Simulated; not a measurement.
# Calculated records

## Os(0001) + 2 layers Pt(111) / 5.0 Å vacuum / Os(0001) under bias

The cell holds 26 atoms: 24 Os and 2 Pt. Cell: a = 2.734 Å, b = 2.734 Å, c = 71.091 Å, α = 90.0°, β = 90.0°, γ = 120.0°. It derives from Os and Pt. Regions: left lead, 14 atoms (12 Os and 2 Pt); right lead, 12 atoms (12 Os). Vacuum lies along c.

* method: plane-wave DFT, PBE, PAW files; density and current solved under bias between two reservoirs (Landauer), atoms on ideal sites; PAW set soft_1 (and 1 further level or step)
* program: unnamed code
* settings of one run: cutoff 420 eV, 8×8×1 k-mesh, Fermi-Dirac occupations, smearing width 0.1 eV, lead face Os(0001), overlayer Pt(111), overlayer layers 2, gap 5 A, plane to plane, PAW set soft 1
* cost: 1 run, 11 min in all on 4 threads of Intel Xeon Platinum 8488C (Sapphire Rapids), shared host (the runs of this entry)
* notes: The program’s warnings: xc potential rough in thin density. Spin-orbit coupling is left out, which matters for Os and Pt.
* conductance at 0 V: 2.7e13 S/m²
* current density at -1 V: -4.63e13 A/m²
* current density at -0.5 V: -1.73e13 A/m²
* current density at 0.5 V: 1.06e13 A/m²
* current density at 1 V: 2.87e13 A/m²
* voltage drop at 1 V: 0.974 V

The junction passes 2.9e13 A/m² at 1 V and has a conductance of 2.7e13 S/m² at 0 V. With 0.023 G0 per surface cell the junction is in the tunnelling regime.

[Hosts, paths, dates, database ids (printed as entryN), source tags and the programs' standing remarks are cut or masked in the printed files.]
